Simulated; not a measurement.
# The 1T-PbSTe bilayer (AA) between two gates, part 3 of 3

How do the bands of the 1T-PbSTe bilayer (AA) follow a displacement field between two gates?

Plane-wave DFT, PBE-D3(BJ), built-in PAW (the session's first sound run).

So far. Step 6 (Gated layer, displacement field 3.62 V/nm): Of the bands kept, 5 cross the Fermi level on this path.

## Step 7: Gated layer, displacement field -3.62 V/nm

The input, input.yaml:

```yaml
crystal:
  lattice:
    - [3.7805346348, 0.0, 0.0]
    - [-1.8902673174, 3.2740390336, 0.0]
    - [0.0, 0.0, 49.2642658372]
  atoms:
    - { symbol: Te, position: [0.6666666667, 0.3333333333, 0.3937945623] }
    - { symbol: Pb, position: [0.0, 0.0, 0.4414588922] }
    - { symbol: S, position: [0.3333333333, 0.6666666667, 0.4767933254] }
    - { symbol: Te, position: [0.6666666667, 0.3333333333, 0.5202535728] }
    - { symbol: Pb, position: [0.0, 0.0, 0.5749232812] }
    - { symbol: S, position: [0.3333333333, 0.6666666667, 0.6062054377] }
  periodic: [true, true, false]
  symmetry: { detect: true }
kpoints:
  mp_grid: { grid: [24, 24, 1] }
  band_path:
    path: [[0, 0, 0], [0.5, 0, 0], [0.33333333, 0.33333333, 0], [0, 0, 0]]
    npoints: 16
hamiltonian:
  xc: pbe
  dispersion: d3bj
scf:
  occupations: { method: fermi_dirac, width: 0.02585 }
  convergence: { dr2_threshold: 1.0e-10 }
output:
  forces: true
  eigenvalues: true
  dos: { projected: true, e_range: [-3, 3], de: 0.01 }
  write_potential: true
  write_density: true
  volumetric_format: npy
  elf: true
external_charges:
  - { charge: 0, barrier: 10, axis: 3, height: 32.864, sigma: 0.25 }
  - { charge: 0.024755, axis: 3, height: 34.364, sigma: 0.42 }
  - { charge: 0, barrier: 10, axis: 3, height: 16.4, sigma: 0.25 }
  - { charge: -0.024755, axis: 3, height: 14.9, sigma: 0.42 }
```

Command:

```sh
> dft run input.yaml --threads 4 --pin off --max-ram 6144MiB --backend cpu --events-out ev --progress --plain --runs-dir out
```

Numbers of over 12 decimals in the logs are rounded to 6 here.

What it wrote:

```text
[...]
Crystal: 6 atoms, lattice volume = 609.774 Å³
Basis set: ecut = 420 eV, 11925 PW (Γ), exchange–correlation on 54×54×720 points (8 copies of the dense FFT grid, shifted against one another)
Bands: 44, of which v1, the nominal top of the filled ones, is band 36 counted from 1 (35 counted from 0)
Symmetry: 6 space group operations
[...]
k-points: 61 of 576 (time reversal used)
[...]
--- Band table (eV; the first three rows and the last of 61) ---
  k-point 0: bands = [... 32 lower, -5.7769, -4.4098, -4.4098, -4.3935, -4.1680, -4.1680, -2.2148, -1.3484, ... 4 higher]
  k-point 1: bands = [... 32 lower, -5.7332, -4.6679, -4.4296, -4.3547, -4.1976, -4.1756, -2.1261, -1.3828, ... 4 higher]
  k-point 2: bands = [... 32 lower, -5.7704, -4.8816, -4.7359, -4.4910, -4.2778, -4.1257, -1.9324, -1.4405, ... 4 higher]
  k-point 60: bands = [... 32 lower, -7.8978, -7.2556, -6.8163, -6.4443, -5.7342, -5.6281, -2.8814, -2.8152, ... 4 higher]
[key lines of the parts left out:]
SCF converged after 12 iterations
Free energy (F): -39578.518114 eV
Fermi energy:    -5.350304 eV
```

The job ended after 47 s (4 threads of AMD EPYC 9R14 (Zen 4), shared host; peak memory 1.9 GiB).

The density of states has structure finer than the step of the table below, so its rows give means over 0.1 eV, whole bins alone (the curve runs from -3 to 1.99 eV). Peaks (eV: height): -2.76: 8.96, -2.70: 10.1, -2.28: 7.01, -1.98: 7.01, -1.38: 8.08, -1.26: 7.13, 0.47: 7.91.

Density of states against energy, zero at the Fermi level; means over each step:

```csv
energy (eV),density of states (states/eV a cell)
-2.9,3.93
-2.8,5.00
-2.7,7.53
-2.6,4.92
-2.5,4.71
-2.4,4.78
-2.3,5.85
-2.2,4.79
-2.1,4.22
-2.0,5.72
-1.9,5.22
-1.8,4.39
-1.7,3.99
-1.6,4.26
-1.5,4.65
-1.4,6.66
-1.3,4.77
-1.2,3.16
-1.1,4.93
-1.0,5.46
-0.9,4.48
-0.8,3.53
-0.7,3.98
-0.6,4.27
-0.5,3.02
-0.4,4.33
-0.3,3.15
-0.2,4.81
-0.1,3.91
0.0,3.56
0.1,4.02
0.2,4.83
0.3,5.74
0.4,4.93
0.5,4.77
0.6,3.32
0.7,2.79
0.8,2.52
0.9,2.08
1.0,1.41
1.1,1.15
1.2,1.23
1.3,0
```

There is no gap.

## Step 8: Gated layer, displacement field 5.43 V/nm

input.yaml: that of step 7 with these lines changed.

```diff
@@ -35,4 +35,4 @@
   - { charge: 0, barrier: 10, axis: 3, height: 32.864, sigma: 0.25 }
-  - { charge: 0.024755, axis: 3, height: 34.364, sigma: 0.42 }
+  - { charge: -0.037133, axis: 3, height: 34.364, sigma: 0.42 }
   - { charge: 0, barrier: 10, axis: 3, height: 16.4, sigma: 0.25 }
-  - { charge: -0.024755, axis: 3, height: 14.9, sigma: 0.42 }
+  - { charge: 0.037133, axis: 3, height: 14.9, sigma: 0.42 }
```

What it wrote:

```text
[...]
Crystal: 6 atoms, lattice volume = 609.774 Å³
Basis set: ecut = 420 eV, 11925 PW (Γ), exchange–correlation on 54×54×720 points (8 copies of the dense FFT grid, shifted against one another)
Bands: 44, of which v1, the nominal top of the filled ones, is band 36 counted from 1 (35 counted from 0)
Symmetry: 6 space group operations
[...]
k-points: 61 of 576 (time reversal used)
[...]
--- Band table (eV; the first three rows and the last of 61) ---
  k-point 0: bands = [... 32 lower, -5.9172, -4.6099, -4.6099, -4.5856, -4.3779, -4.3779, -2.4078, -1.5440, ... 4 higher]
  k-point 1: bands = [... 32 lower, -5.8950, -4.8490, -4.6298, -4.5642, -4.4073, -4.3787, -2.3145, -1.5879, ... 4 higher]
  k-point 2: bands = [... 32 lower, -5.9745, -5.0555, -4.9315, -4.6919, -4.4867, -4.3294, -2.1097, -1.6708, ... 4 higher]
  k-point 60: bands = [... 32 lower, -8.0324, -7.4844, -6.9873, -6.6305, -5.9405, -5.8119, -3.0467, -3.0228, ... 4 higher]
[key lines of the parts left out:]
SCF converged after 12 iterations
Free energy (F): -39578.421818 eV
Fermi energy:    -5.539904 eV
```

The job ended after 47 s (4 threads; peak memory 1.9 GiB).

There is no gap.

## Step 9: The series together

This step: plane-wave DFT, PBE-D3(BJ), built-in PAW; response to a displacement field between two gates.

The potential behind each gate is read from every run and counted from the uncharged case.

This step gave:

```
electrostatic distance between the gates : 6.838 Å
geometric distance between the gates     : 19.46 Å
```

Electron's potential behind the upper gate less behind the lower, less the value without field. The step of the electron's potential energy between the gates by displacement field D/eps0:

```csv
displacement field D/eps0 (V/nm),step of the electron's potential energy between the gates (eV)
-3.62,-2.48
-1.81,-1.24
0.00,0
1.81,1.24
3.62,2.47
5.43,3.71
```

By hand: 5.43 V/nm over the 19.46 Å between the sheets would give 10.57 V in vacuum; the run has 3.71 V, as over 6.83 Å.

## Step 10: The same run with other settings

This step: plane-wave DFT, PBE-D3(BJ), built-in PAW, but for the change named below.

A run with a changed input: it repeats the earlier run at 1.81 V/nm with hamiltonian.xc from pbe to r2scan, basis.ecutrho_ratio to 6 and crystal.symmetry from detect: true to detect: false.

input.yaml: that of step 8 with these lines changed.

```diff
@@ -13,3 +13,3 @@
   periodic: [true, true, false]
-  symmetry: { detect: true }
+  symmetry: { detect: false }
 kpoints:
@@ -20,3 +20,3 @@
 hamiltonian:
-  xc: pbe
+  xc: r2scan
   dispersion: d3bj
@@ -28,3 +28,2 @@
   eigenvalues: true
-  dos: { projected: true, e_range: [-3, 3], de: 0.01 }
   write_potential: true
@@ -32,7 +31,8 @@
   volumetric_format: npy
-  elf: true
 external_charges:
   - { charge: 0, barrier: 10, axis: 3, height: 32.864, sigma: 0.25 }
-  - { charge: -0.037133, axis: 3, height: 34.364, sigma: 0.42 }
+  - { charge: -0.012378, axis: 3, height: 34.364, sigma: 0.42 }
   - { charge: 0, barrier: 10, axis: 3, height: 16.4, sigma: 0.25 }
-  - { charge: 0.037133, axis: 3, height: 14.9, sigma: 0.42 }
+  - { charge: 0.012378, axis: 3, height: 14.9, sigma: 0.42 }
+basis:
+  ecutrho_ratio: 6
```

What it wrote:

```text
Warning: the engine holds no damping parameters fitted to this dispersion correction and functional, so the run takes those fitted to r2scan beside the three-body term, which d3bj leaves out (hamiltonian.dispersion, under Limitations)
[...]
Crystal: 6 atoms, lattice volume = 609.774 Å³
Basis set: ecut = 500 eV, 15299 PW (Γ), exchange–correlation on 144×144×1800 points (64 copies of the dense FFT grid, shifted against one another)
Bands: 44, of which v1, the nominal top of the filled ones, is band 36 counted from 1 (35 counted from 0)
Symmetry: 1 space group operations
k-points: 290 of 576 (time reversal used)
[...]
SCF iter   1: F=—  HF=-39644.628472 eV  |F-HF|=—  |Δ(HF+E_count)|=         —  Δρ=1.30e-2  dr2=6.93e1  dr2_τ=4.39e-2  ethr=1.77e-3  ⟨swp⟩=21.2  Hψ=116536  notcnv=0  defer=131
[...]
SCF iter  12: F=-39643.689577 eV  HF=-39643.689577 eV  |F-HF|=7.28e-11  |Δ(HF+E_count)|=   1.19e-9  Δρ=9.53e-8  dr2=7.66e-11  dr2_τ=3.13e-12  ethr=1.00e-12  ⟨swp⟩=28.1  Hψ=127491  notcnv=0
SCF 1 converged in 12 iterations: F = -39643.689577 eV  dr2 = 7.66e-11
[...]
SCF converged after 12 iterations
Free energy (F): -39643.689577 eV
[...]
Internal energy: -39643.683925 eV  (E = F + TS)
E sigma→0 (E₀):  -39643.686751 eV
Entropy (-TS):   -0.005652 eV (-0.942 meV/atom)
Fermi energy:    -5.679876 eV
[...]
--- Forces (eV/Å), atoms and charges each counted from 1 ---
  atom   1  Te    -0.00000000     0.00000001     0.10026207
  atom   2  Pb    -0.00000000     0.00000000     0.05539676
  atom   3  S      0.00000000    -0.00000001    -0.26781627
  atom   4  Te    -0.00000001    -0.00000000     0.10607424
  atom   5  Pb     0.00000001    -0.00000000     0.28170121
  atom   6  S     -0.00000000    -0.00000000    -0.23078628
  external charge   1     0.00000000     0.00000000     0.01622759
  external charge   2     0.00000000     0.00000000    -0.00112021
  external charge   3     0.00000000     0.00000000    -0.06105741
  external charge   4     0.00000000     0.00000000     0.00111859
  max |Σ_I F_I| component, the external charges' with the atoms': 2.86e-7 eV/Å
--- Band table (eV; the first three rows and the last of 290) ---
  k-point 0: bands = [... 32 lower, -6.0240, -4.7321, -4.7321, -4.5591, -4.4811, -4.4811, -2.1186, -1.2829, ... 4 higher]
  k-point 1: bands = [... 32 lower, -6.0032, -4.9291, -4.7529, -4.6576, -4.5119, -4.4097, -2.0338, -1.3381, ... 4 higher]
  k-point 2: bands = [... 32 lower, -6.0807, -5.1518, -5.0255, -4.8176, -4.5953, -4.3654, -1.8458, -1.4349, ... 4 higher]
  k-point 289: bands = [... 32 lower, -7.7337, -7.0547, -6.9204, -6.0953, -5.5075, -5.4978, -3.2828, -2.7728, ... 4 higher]
```

The job ended after 6.1 min (4 threads; peak memory 5.8 GiB; 24 min of CPU time).

This step gave:

```
energy at zero smearing                                                             : -39643.6868 eV
potential beyond the upper barrier and gate, less the barrier, from the Fermi level : 6.802 eV
```

Electronic bands along the path, in eV, zero at the Fermi level:

```csv
point,band 33,band 34,band 35,band 36,band 37,band 38,band 39,band 40
Γ,-0.34,0.95,0.95,1.12,1.20,1.20,3.56,4.40
halfway,-1.57,-0.63,-0.22,0.22,0.60,0.68,3.00,3.74
M,-2.05,-1.37,-1.24,-0.42,0.17,0.18,2.40,2.91
halfway,-2.29,-1.76,-1.39,-1.08,-0.20,0.12,2.55,3.24
K,-2.63,-2.03,-1.50,-1.13,-0.43,-0.27,2.74,2.81
halfway,-1.50,-1.15,-0.69,-0.15,0.30,0.78,3.23,3.44
Γ,-0.34,0.95,0.95,1.12,1.20,1.20,3.56,4.40
```

Force by atom:

```csv
atom,x (eV/Å),y (eV/Å),z (eV/Å),size
Te1,0.000,0.000,0.100,0.100
Pb2,0.000,0.000,0.055,0.055
S3,0.000,0.000,-0.268,0.268
Te4,0.000,0.000,0.106,0.106
Pb5,0.000,0.000,0.282,0.282
S6,0.000,0.000,-0.231,0.231
```

```csv
quantity,this run,earlier run,difference
"potential beyond the upper barrier and gate, less the barrier, from the Fermi level (eV)",6.802,6.565,0.24
```

It moves by +0.237 eV.

Of the bands kept, 5 cross the Fermi level on this path.

## Step 11: Varying the input

This step: plane-wave DFT, PBE-D3(BJ), built-in PAW.

Another changed input: it repeats the earlier run at 1.81 V/nm with kpoints.mp_grid.grid from [24, 24, 1] to [12, 12, 1].

input.yaml: that of step 10 with these lines changed.

```diff
@@ -13,5 +13,5 @@
   periodic: [true, true, false]
-  symmetry: { detect: false }
+  symmetry: { detect: true }
 kpoints:
-  mp_grid: { grid: [24, 24, 1] }
+  mp_grid: { grid: [12, 12, 1] }
   band_path:
@@ -20,3 +20,3 @@
 hamiltonian:
-  xc: r2scan
+  xc: pbe
   dispersion: d3bj
@@ -36,3 +36 @@
   - { charge: 0.012378, axis: 3, height: 14.9, sigma: 0.42 }
-basis:
-  ecutrho_ratio: 6
```

What it wrote:

```text
[...]
Crystal: 6 atoms, lattice volume = 609.774 Å³
Basis set: ecut = 420 eV, 11925 PW (Γ), exchange–correlation on 54×54×720 points (8 copies of the dense FFT grid, shifted against one another)
Bands: 44, of which v1, the nominal top of the filled ones, is band 36 counted from 1 (35 counted from 0)
Symmetry: 6 space group operations
[...]
k-points: 19 of 144 (time reversal used)
[...]
SCF iter   1: F=—  HF=-39579.361503 eV  |F-HF|=—  |Δ(HF+E_count)|=         —  Δρ=1.53e-2  dr2=6.64e0  ethr=3.10e-3  ⟨swp⟩=19.1  Hψ=6716  notcnv=0
[...]
SCF iter  14: F=-39578.492442 eV  HF=-39578.492442 eV  |F-HF|=0.00e0  |Δ(HF+E_count)|=  7.86e-10  Δρ=3.45e-8  dr2=1.19e-11  ethr=1.00e-12  ⟨swp⟩=26.2  Hψ=7552  notcnv=0
SCF 1 converged in 14 iterations: F = -39578.492442 eV  dr2 = 1.19e-11
[...]
SCF converged after 14 iterations
Free energy (F): -39578.492442 eV
[...]
Internal energy: -39578.479413 eV  (E = F + TS)
E sigma→0 (E₀):  -39578.485927 eV
Entropy (-TS):   -0.013030 eV (-2.172 meV/atom)
Fermi energy:    -5.500557 eV
[...]
--- Forces (eV/Å), atoms and charges each counted from 1 ---
  atom   1  Te     0.00000000     0.00000000     0.07305357
  atom   2  Pb     0.00000000     0.00000000    -0.01231233
  atom   3  S      0.00000000    -0.00000000     0.00507475
  atom   4  Te     0.00000000     0.00000000    -0.00564379
  atom   5  Pb     0.00000000     0.00000000     0.02443268
  atom   6  S      0.00000000    -0.00000000    -0.03686889
  external charge   1     0.00000000     0.00000000     0.01856370
  external charge   2     0.00000000     0.00000000    -0.00112029
  external charge   3     0.00000000     0.00000000    -0.06629871
  external charge   4     0.00000000     0.00000000     0.00111829
  max |Σ_I F_I| component, the external charges' with the atoms': 1.02e-6 eV/Å
--- Band table (eV; the first three rows and the last of 19) ---
  k-point 0: bands = [... 32 lower, -5.8531, -4.5238, -4.5238, -4.4993, -4.2596, -4.2596, -2.3184, -1.4544, ... 4 higher]
  k-point 1: bands = [... 32 lower, -5.8807, -4.9687, -4.8367, -4.6025, -4.3719, -4.2351, -2.0277, -1.5632, ... 4 higher]
  k-point 2: bands = [... 32 lower, -6.2704, -5.9130, -5.0072, -4.8520, -4.6064, -4.5841, -2.1295, -1.6758, ... 4 higher]
  k-point 18: bands = [... 32 lower, -7.9677, -7.3715, -6.9049, -6.5471, -5.8462, -5.7280, -2.9691, -2.9210, ... 4 higher]
```

The job ended after 21 s (4 threads; peak memory 1.4 GiB; 82 s of CPU time).

```csv
quantity,this run,earlier run,difference
"potential beyond the upper barrier and gate, less the barrier, from the Fermi level (eV)",6.598,6.565,0.033
```

It moves by +0.0326 eV.

The change shows in the results, which are not taken further.

## Step 12: Summary of results

| Item | Value |
| --- | --- |
| gap with uncharged gates | none |
| electrostatic distance between the gates | 6.84 Å |
| geometric distance between the gates | 19.5 Å |
| gap at 5.43 V/nm | none |

The stack has no gap, with or without a field of 5.4 V/nm. The layers screen the field: the voltage is that of a vacuum gap 12.6 Å narrower than the real distance. The gates are charged sheets behind model barriers, not atoms. Gaps are the smaller of those on the path and on the mesh; band edges between these points would make them smaller still. Spin-orbit coupling is left out, which matters for the bands of elements this heavy.

[Logs are printed without paths, hosts, clocks, repeated set-up lines and the standing remarks that a program may print on its own settings, such as how far it seeks lower states.]

[Hosts, paths, dates, database ids (printed as entryN), source tags and the programs' standing remarks are cut or masked in the printed files.]

[Maps of the electrostatic potential energy from the program leave out the sawtooth potential of an applied field or a dipole correction, so their vacuum need not be flat; planar profiles and work functions include it.]

[The density of states shown here was stored with 400 of the rows of the run's finer table, so its peaks can read low, often by over a quarter, or be missed, and its means over a window can be off by a tenth or more.]
